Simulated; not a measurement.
# Polarity and tunnelling in TaN/SiC/NbB2, part 3 of 6

Aim: does the conductance of TaN/SiC/NbB2 change when the barrier's polarity is reversed? The lower electrode is TaN rock salt(111), the upper one NbB2 AlB2(0001); the barrier is SiC wurtzite(0001) (whole bilayers). In the first transport cell, after relaxation, the nearest pair of electrode and barrier is Ta–C at 2.15 Å, along the normal, at the lower face and Nb–C at 2.67 Å, along the normal, at the upper one. All share a net of side 3.125 Å, which strains the lower electrode by +0.0 %, the upper one by +0.5 % and the barrier by +1.1 %, against typed lattice constants near PBE's. The first steps treat the bulk electrodes alone.

PBE DFT, plane waves, PAW files (the session's first sound run).

So far. Step 4 (Relaxation, polarity C face on the lower electrode): The largest force component on a free atom ends at 0.022 eV/Å. The work functions of the outer faces are 5.67 and 6.23 eV.

**5. The open system: T(E), polarity C face on the lower electrode, gap between the electrodes 12.38 Å**

This step: PBE DFT, plane waves, PAW files; ballistic transmission by layer matching between semi-infinite leads.

System of this step: TaN/SiC/NbB2. The cell holds 45 atoms: 8 Ta, 7 N, 4 C, 4 Si, 8 Nb and 14 B. Its edges and angles: a = 3.125 Å, b = 3.125 Å, c = 67.377 Å, α = 90.0°, β = 90.0°, γ = 120.0°. Regions: left electrode, 15 atoms (8 Ta and 7 N); barrier, 8 atoms (4 C and 4 Si); right electrode, 22 atoms (8 Nb and 14 B). Vacuum lies along c.

The relaxed core is set between ideal electrode layers (this cell holds 8 atomic planes between the electrodes; where that differs from the relaxed slab, whole periods were copied in or cut out without a new relaxation), which the solver continues as semi-infinite leads. A wide energy window on a coarse mesh (12×12) shows where the Fermi level lies against the barrier's bands; the projected density of states shows how far the metals' states reach in.

File input.yaml:

```yaml
crystal:
  lattice:
    - [3.125, 0.0, 0.0]
    - [-1.5625, 2.7063293868, 0.0]
    - [0.0, 0.0, 67.3769018436]
  atoms:
    - { symbol: Ta, position: [0.33333333, 0.66666667, 0.1038931712] }
    - { symbol: "N", position: [0.66666667, 0.33333333, 0.1227877109] }
    - { symbol: Ta, position: [0.0, 0.0, 0.1416822505] }
    - { symbol: "N", position: [0.33333333, 0.66666667, 0.1605767901] }
    - { symbol: Ta, position: [0.66666667, 0.33333333, 0.1794713297] }
    - { symbol: "N", position: [0.0, 0.0, 0.1983658694] }
    - { symbol: Ta, position: [0.33333333, 0.66666667, 0.217260409] }
    - { symbol: "N", position: [0.66666667, 0.33333333, 0.2361549486] }
    - { symbol: Ta, position: [0.0, 0.0, 0.2550494883] }
    - { symbol: "N", position: [0.33333333, 0.66666667, 0.2739440279] }
    - { symbol: Ta, position: [0.66666667, 0.33333333, 0.2928385675] }
    - { symbol: "N", position: [0.0, 0.0, 0.3117331071] }
    - { symbol: Ta, position: [0.33333333, 0.66666667, 0.3306276468] }
    - { symbol: "N", position: [0.66666667, 0.33333333, 0.3495221864] }
    - { symbol: Ta, position: [0.0, 0.0, 0.369261845] }
    - { symbol: C, position: [0.0, 0.0, 0.4012276138] }
    - { symbol: Si, position: [0.33333333, 0.66666667, 0.4092930233] }
    - { symbol: C, position: [0.33333333, 0.66666667, 0.4383903837] }
    - { symbol: Si, position: [0.0, 0.0, 0.4469304883] }
    - { symbol: C, position: [0.0, 0.0, 0.4758643057] }
    - { symbol: Si, position: [0.33333333, 0.66666667, 0.4844328933] }
    - { symbol: C, position: [0.33333333, 0.66666667, 0.5132831988] }
    - { symbol: Si, position: [0.0, 0.0, 0.5221832437] }
    - { symbol: Nb, position: [0.33333333, 0.66666667, 0.5529458132] }
    - { symbol: B, position: [0.66666667, 0.33333333, 0.5761615997] }
    - { symbol: B, position: [0.0, 0.0, 0.5761615997] }
    - { symbol: Nb, position: [0.33333333, 0.66666667, 0.6007727711] }
    - { symbol: B, position: [0.66666667, 0.33333333, 0.6253839426] }
    - { symbol: B, position: [0.0, 0.0, 0.6253839426] }
    - { symbol: Nb, position: [0.33333333, 0.66666667, 0.6499951141] }
    - { symbol: B, position: [0.66666667, 0.33333333, 0.6746062856] }
    - { symbol: B, position: [0.0, 0.0, 0.6746062856] }
    - { symbol: Nb, position: [0.33333333, 0.66666667, 0.699217457] }
    - { symbol: B, position: [0.66666667, 0.33333333, 0.7238286285] }
    - { symbol: B, position: [0.0, 0.0, 0.7238286285] }
    - { symbol: Nb, position: [0.33333333, 0.66666667, 0.7484398] }
    - { symbol: B, position: [0.66666667, 0.33333333, 0.7730509714] }
    - { symbol: B, position: [0.0, 0.0, 0.7730509714] }
    - { symbol: Nb, position: [0.33333333, 0.66666667, 0.7976621429] }
    - { symbol: B, position: [0.66666667, 0.33333333, 0.8222733144] }
    - { symbol: B, position: [0.0, 0.0, 0.8222733144] }
    - { symbol: Nb, position: [0.33333333, 0.66666667, 0.8468844858] }
    - { symbol: B, position: [0.66666667, 0.33333333, 0.8714956573] }
    - { symbol: B, position: [0.0, 0.0, 0.8714956573] }
    - { symbol: Nb, position: [0.33333333, 0.66666667, 0.8961068288] }
kpoints:
  mp_grid: { grid: [12, 12, 1] }
scf:
  occupations: { method: fermi_dirac, width: 0.1 }
  max_iter: 150
hamiltonian:
  xc: pbe
output:
  transmission:
    kmesh: [12, 12]
    e_range: [-4, 2]
    de: 0.1
    leads: [[6, 8], [33, 36]]
  dos: { projected: true, e_range: [-6, 5], de: 0.05 }
  write_potential: true
  write_density: true
  volumetric_format: npy
  elf: true
```

On the command line:

```sh
$ dft run input.yaml --threads 4 --pin off --max-ram 10240MiB --backend cpu --events-out ev --progress --plain --runs-dir out
```

Numbers of over 12 decimals in the logs are rounded to 6 here.

The log of the run:

```text
[...]
Crystal: 45 atoms, lattice volume = 569.825 Å³
Basis set: ecut = 420 eV, 11037 PW (Γ)
Bands: 204, of which v1, the nominal top of the filled ones, is band 159 counted from 1 (158 counted from 0)
Symmetry: 6 space group operations
[...]
k-points: 19 of 144 (time reversal used)
[...]
SCF iter   1: F=—  HF=-124320.249778 eV  |F-HF|=—  |Δ(HF+E_count)|=         —  Δρ=1.01e-2  dr2=2.10e2  ethr=1.77e-3  ⟨swp⟩=8.2  Hψ=19351  notcnv=0  defer=15
[...]
SCF iter  10: F=-124319.775709 eV  HF=-124319.775709 eV  |F-HF|=3.61e-9  |Δ(HF+E_count)|=   7.77e-9  Δρ=1.09e-6  dr2=1.27e-8  ethr=3.15e-11  ⟨swp⟩=13.8  Hψ=12575  notcnv=0
SCF 1 converged in 10 iterations: F = -124319.775709 eV  dr2 = 1.27e-8
[...]
transmission: 122 of 1216 steps passed
transmission: 244 of 1216 steps passed
[...]
transmission: 1216 of 1216 steps passed
WARN: The output density's exchange-correlation potential varies sharply where the density is thin. Do not read a vacuum level from v_tot or v_xc, or from such a field of the output density. On a cell that repeats whose density bears no net charge and no dipole along the vacuum's axis use v_es (v_loc + v_h of the components); under efield.dipole_correction with no amplitude use v_es + v_field, which holds any externa [...]
SCF converged after 10 iterations
Free energy (F): -124319.775709 eV
[...]
Internal energy: -124319.234184 eV  (E = F + TS)
E sigma→0 (E₀):  -124319.504946 eV
Entropy (-TS):   -0.541525 eV (-12.034 meV/atom)
Fermi energy:    13.854045 eV
[...]
--- Band table (eV; the first three rows and the last of 19) ---
  k-point 0: bands = [... 155 lower, 12.8388, 12.8635, 12.8635, 12.9050, 13.0571, 13.1507, 13.1507, 13.3496, ... 41 higher]
  k-point 1: bands = [... 155 lower, 12.8849, 12.9089, 13.0372, 13.0669, 13.1454, 13.1762, 13.2568, 13.3461, ... 41 higher]
  k-point 2: bands = [... 155 lower, 13.1694, 13.2125, 13.3246, 13.3723, 13.5003, 13.5785, 13.5851, 13.6795, ... 41 higher]
  k-point 18: bands = [... 155 lower, 13.6196, 13.9622, 14.0814, 14.0873, 14.3213, 14.3631, 14.4957, 14.5909, ... 41 higher]
--- Transmission ---
  basis      : 73 plane waves across, 64 finite elements along
  points     : 19, standing for a mesh of 12 x 12
  energies   : 61 from -4.000000 to 2.000000 eV about the Fermi level, 0.100000 eV apart; the leads are filled to 0.000000 eV, and channels, transmission and decay are at 0.000000 eV
  crystal 0  : Ta1N1, at the sites [6, 8], period 2.5461 Å, over 17.82 Å; its Hamiltonian steps by up to 21.4 meV
    offset         : up to 0.0000 Å between an atom of the period and one for which it stands
    channels       : 1.875000e0 a spin
    conductance    : none, the energies end too early or step too widely for 300 K: set another output.transmission.e_range or a lower de, or, where they end at an eighth of basis.ecutwfc, a higher one
    slowest decay  : 0.0248 /Å at (0.3333, 0.3333)
  crystal 1  : Nb1B2, at the sites [33, 36], period 3.3164 Å, over 23.22 Å; its Hamiltonian steps by up to 19.3 meV
[...]
channels       : 1.326389e0 a spin
[...]
slowest decay  : 0.0365 /Å at (0.3333, 0.3333)
  junction   : crystal 0 to crystal 1, 17.06 to 46.86 Å
    transmission   : 1.456479e-2 a spin
[...]
```

The job ended after 3 min (4 threads of Arm Neoverse V2, shared host; peak memory 4.1 GiB; 12 min of CPU time).

In the SCF lines HF is the Harris–Foulkes energy and dr2 the Hartree energy of the density residual, in eV; the loop may stop once dr2 is under the threshold and the program's other checks hold. Hψ counts applications of the Hamiltonian.

This run has no spin polarisation although its electron count is odd.

Numbers from this step:

```yaml
free_energy: -124319.7757 eV
fermi_energy: 13.85 eV
level_to_which_the_leads_are_filled: 0 eV from the Fermi level
transmission_at_the_fermi_level_a_spin_zone_mean: 0.01456
channels_of_the_lower_lead: 1.875
channels_of_the_upper_lead: 1.326
potential_step_in_the_lower_lead: 21.4 meV
potential_step_in_the_upper_lead: 19.3 meV
```

One spin. Table of transmission, zone mean by energy, zero at the Fermi level:

energy (eV), transmission, zone mean and a bar:
```
    -4.00     0.0556 #################
    -3.90     0.0762 ########################
    -3.80     0.0519 ################
    -3.70     0.0947 ##############################
    -3.60     0.0777 ########################
    -3.40     0.0507 ################
    -3.20     0.0404 ############
    -3.00     0.0475 ###############
    -2.90     0.0676 #####################
    -2.80     0.0208 ######
    -2.60     0.0152 ####
    -2.30     0.0474 ###############
    -2.10     0.0129 ###
    -1.90     0.0137 ####
    -1.80     0.0482 ###############
    -1.70     0.0415 #############
    -1.50     0.0071 ##
    -1.30     0.0087 ##
    -1.10     0.0031 
    -0.90     0.0028 
    -0.70     0.0024 
    -0.50     0.0050 #
    -0.30     0.0066 #
    -0.10     0.0056 #
     0.00     0.0146 ####
     0.10     0.0050 #
     0.30     0.0048 #
     0.60     0.0058 #
     0.80     0.0072 ##
     1.00     0.0179 #####
     1.20     0.0086 ##
     1.40     0.0094 ##
     1.60     0.0143 ####
     1.80     0.0295 #########
     2.00     0.0457 ##############
```

One spin. Open channels, zone mean against energy, zero at the Fermi level:

```
energy (eV)  lower lead  upper lead
      -4.00       0.333       0.854
      -3.70       0.396       0.896
      -3.40       0.396       0.931
      -3.10       0.646       0.597
      -2.90       0.729       0.688
      -2.60       0.729       0.646
      -2.30       0.938       0.354
      -2.00        1.12       0.229
      -1.70        1.25       0.271
      -1.40        1.38       0.312
      -1.10        1.46       0.785
      -0.90        1.58       0.743
      -0.60        1.58       0.993
      -0.30        1.88        1.20
       0.00        1.88        1.33
       0.30        1.93        1.60
       0.60        2.01        1.96
       0.90        2.39        2.03
       1.10        2.39        2.09
       1.40        2.60        1.95
       1.70        2.94        1.70
       2.00        3.31        1.97
```

Transmission over k1 and k2. At 0.0000 eV from the Fermi level; zeros and values more than six decades under the largest are shown at that floor.

log10 of the mean of each cell; the least values stand at a floor. Values, 12 rows by 12 columns:
```
-4.7 -6.7 -2.9 -2.5 -2.5 -2.9 -6.7 -4.7 -0.7 -1.9 -1.9 -0.7
-1.3 -2.9 -6.7 -2.7 -3.1 -2.7 -6.7 -2.9 -1.3 -1.9 -6.7 -1.9
-1.8 -2.5 -2.7 -5.0 -3.0 -3.0 -5.0 -2.7 -2.5 -1.8 -1.9 -1.9
-1.3 -2.5 -3.1 -3.0 -2.6 -4.2 -2.6 -3.0 -3.1 -2.5 -1.3 -0.7
-4.7 -2.9 -2.7 -3.0 -4.2 -4.1 -4.1 -4.2 -3.0 -2.7 -2.9 -4.7
-6.7 -6.7 -6.7 -5.0 -2.6 -4.1 -1.6 -4.1 -2.6 -5.0 -6.7 -6.7
-4.7 -4.7 -2.9 -2.7 -3.0 -4.2 -4.1 -4.1 -4.2 -3.0 -2.7 -2.9
-1.3 -0.7 -1.3 -2.5 -3.1 -3.0 -2.6 -4.2 -2.6 -3.0 -3.1 -2.5
-1.8 -1.9 -1.9 -1.8 -2.5 -2.7 -5.0 -3.0 -3.0 -5.0 -2.7 -2.5
-1.3 -1.9 -6.7 -1.9 -1.3 -2.9 -6.7 -2.7 -3.1 -2.7 -6.7 -2.9
-4.7 -0.7 -1.9 -1.9 -0.7 -4.7 -6.7 -2.9 -2.5 -2.5 -2.9 -6.7
-6.7 -4.7 -1.3 -1.8 -1.3 -4.7 -6.7 -4.7 -1.3 -1.8 -1.3 -4.7
```
Columns: k1 (b1) from -0.5 to 0.417; rows upwards: k2 (b2) from -0.5 to 0.417.

Open channels of the lower lead over k1 and k2. At 0.0000 eV from the Fermi level.

Ten even steps from '_' (0.00) to '@' (3.00):
```
----********------****--
--**--**--**--**--**__**
******@@@@@@@@**********
--**--@@@@@@@@@@--**----
--****@@@@@@@@@@@@****--
------@@@@@@@@@@@@@@----
----****@@@@@@@@@@@@****
------**--@@@@@@@@@@--**
************@@@@@@@@****
--**__**--**--**--**--**
----****------********--
------**----------**----
```
Columns: k1 (b1) from -0.5 to 0.417; rows upwards: k2 (b2) from -0.5 to 0.417.

Open channels of the upper lead over k1 and k2. At 0.0000 eV from the Fermi level.

Ten even steps from '0' (0.00) to '9' (5.00):
```
202222022222
220424022202
424444442422
222462642222
224426624422
000466966400
222442662442
222224626422
422424444442
220222042402
222222022220
022422022422
```
Columns: k1 (b1) from -0.5 to 0.417; rows upwards: k2 (b2) from -0.5 to 0.417.

Projected DOS an atom over height of the atomic layer and energy from the Fermi level. Layers: Ta N Ta N Ta N Ta N Ta N Ta N Ta N Ta C Si C Si C Si C Si Nb B2 Nb B2 Nb B2 Nb B2 Nb B2 Nb B2 Nb B2 Nb; projections on atoms miss part of the total, and the computed bands can run out at the top of the range; a column is the mean of 3 neighbouring layers, the last of those left over.

Values in states/eV, 22 rows by 13 columns, each cell a mean:
```
0.93 0.63 0.95 0.63 0.86 0.15 0.24 0.40 0.58 0.89 0.54 0.95 0.68
1.11 0.64 1.06 0.63 1.15 0.10 0.22 0.52 0.69 1.08 0.65 1.04 0.44
1.34 0.88 1.30 0.83 1.01 0.05 0.14 0.48 0.55 1.09 0.65 0.95 0.61
1.11 0.55 1.02 0.61 0.78 0.03 0.10 0.58 0.49 0.76 0.44 0.84 0.90
0.93 0.49 0.71 0.52 0.68 0.03 0.05 0.50 0.42 0.76 0.48 0.79 1.00
0.80 0.39 0.67 0.38 0.64 0.03 0.04 0.52 0.42 0.68 0.43 0.70 0.78
0.60 0.28 0.50 0.29 0.56 0.04 0.02 0.38 0.34 0.71 0.44 0.60 0.79
0.60 0.33 0.50 0.33 0.69 0.08 0.02 0.28 0.28 0.49 0.30 0.49 0.84
0.79 0.32 0.47 0.32 0.60 0.06 0.01 0.23 0.24 0.41 0.24 0.37 1.01
0.67 0.28 0.37 0.25 0.44 0.05 0.01 0.20 0.18 0.35 0.21 0.30 0.97
0.53 0.23 0.35 0.24 0.41 0.15 0.03 0.15 0.12 0.20 0.12 0.21 0.35
0.49 0.21 0.31 0.22 0.39 0.52 0.13 0.29 0.12 0.14 0.08 0.14 0.15
0.42 0.20 0.32 0.19 0.45 0.74 0.19 0.40 0.14 0.17 0.10 0.23 0.36
0.29 0.13 0.21 0.15 0.36 0.67 0.29 0.51 0.19 0.26 0.17 0.29 0.45
0.23 0.15 0.19 0.14 0.23 0.51 0.37 0.46 0.26 0.38 0.25 0.44 0.50
0.13 0.10 0.10 0.09 0.18 0.58 0.57 0.62 0.39 0.49 0.34 0.50 0.35
0.09 0.09 0.10 0.08 0.14 0.57 0.44 0.64 0.59 0.69 0.53 0.70 0.51
0.05 0.07 0.08 0.08 0.11 0.50 0.50 0.55 0.59 0.78 0.68 0.78 0.51
0.04 0.10 0.09 0.11 0.11 0.37 0.42 0.64 0.83 1.00 0.85 0.91 0.49
0.13 0.26 0.21 0.28 0.25 0.48 0.40 0.45 0.50 0.56 0.53 0.55 0.33
0.31 0.47 0.33 0.47 0.51 0.36 0.35 0.41 0.40 0.41 0.40 0.41 0.30
0.58 0.61 0.50 0.58 0.70 0.30 0.28 0.38 0.46 0.42 0.42 0.46 0.31
```
Columns: height of the atomic layer (Å) from 8.27 to 59.5 (not evenly spaced); rows upwards: energy from the Fermi level (eV) from -6 to 3.

ELF in the ca plane at fractional y = 0.667, with atoms of Ta and N and Si and C and Nb within 0.2 Å of it. It is the smooth field of the valence electrons, not physical close to the nuclei.

Values, 5 rows by 16 columns, each cell a mean:
```
0.21 0.25 0.26 0.54 0.22 0.52 0.30 0.30 0.35 0.66 0.27 0.28 0.40 0.40 0.67 0.29
0.39 0.27 0.23 0.38 0.27 0.37 0.25 0.23 0.32 0.71 0.36 0.53 0.61 0.32 0.72 0.38
0.66 0.57 0.21 0.28 0.58 0.35 0.28 0.50 0.29 0.39 0.52 0.65 0.64 0.17 0.42 0.48
0.56 0.62 0.22 0.32 0.48 0.40 0.32 0.62 0.29 0.28 0.56 0.56 0.57 0.15 0.30 0.52
0.57 0.35 0.20 0.30 0.43 0.28 0.23 0.27 0.31 0.67 0.43 0.67 0.69 0.26 0.69 0.43
```
Columns run along c (16.0 Å, from fractional 0.27 to 0.50 of the cell), rows up along a (3.1 Å). Atoms in or near the plane, at fractional coordinates: N at (0.27, 0.33), Ta at (0.33, 0.33), Si at (0.41, 0.33), C at (0.44, 0.33), Si at (0.48, 0.33).

Valence density in the ca plane at fractional y = 0.667, with atoms of Ta and N and Si and C and Nb within 0.2 Å of it. It is the smooth field of the valence electrons, not physical close to the nuclei.

Ten even steps from '0' (0.1 e/Å³) to '9' (5.0 e/Å³), each cell a mean:
```
00000000000000000000000010000000011000000011
00000000000000000000000111000000011000000011
00000000000000000000100000001100000000100000
10000000000122100025631000025530000025631000
20000000001233100059982000159972000159982000
20000000001233100159982000169972000159982000
10000000000122100026741000036641000026741000
00000000000001000001110000001100000001100000
```
Columns run along c (16.0 Å, from fractional 0.45 to 0.68 of the cell), rows up along a (3.1 Å). Atoms in or near the plane, at fractional coordinates: Si at (0.48, 0.33), C at (0.51, 0.33), Nb at (0.55, 0.33), Nb at (0.60, 0.33), Nb at (0.65, 0.33).

Electrostatic potential energy in the ca plane at fractional y = 0.667, with atoms of Ta and N and Si and C and Nb within 0.2 Å of it. With pseudopotentials it is smooth inside the atoms' cores, unlike the true potential.

Ten even steps from '0' (-67 eV) to '9' (15 eV), each cell a mean:
```
99999889999999999988899999999999999999999999
99998889999999999988899999999899999999899999
99999999999989999999999988899999888899999888
89977999998656898779998643589998633589998643
68622799997323686127997300169997300269997300
68611699996313685127997300169997300269997300
89866899998545898668998632479998522589998632
99999999999888999999999877899999877899999877
```
Columns run along c (16.0 Å, from fractional 0.42 to 0.66 of the cell; values clipped at the 3rd and 97th percentile), rows up along a (3.1 Å). Atoms in or near the plane, at fractional coordinates: C at (0.44, 0.33), Si at (0.48, 0.33), C at (0.51, 0.33), Nb at (0.55, 0.33), Nb at (0.60, 0.33), Nb at (0.65, 0.33).

At the Fermi level the transmission is 0.015, as a zone mean for one spin on this coarse mesh. At the Fermi level the layers of this cell's barrier hold from 0.014 to 0.12 states an eV and atom. In the worse lead the potential repeats within 21 meV, which the program lets pass.

(Part 3 of 6 ends here.)

[Logs are printed without paths, hosts, clocks, repeated set-up lines and the standing remarks that a program may print on its own settings, such as how far it seeks lower states.]

[Hosts, paths, dates, database ids (printed as entryN), source tags and the programs' standing remarks are cut or masked in the printed files.]
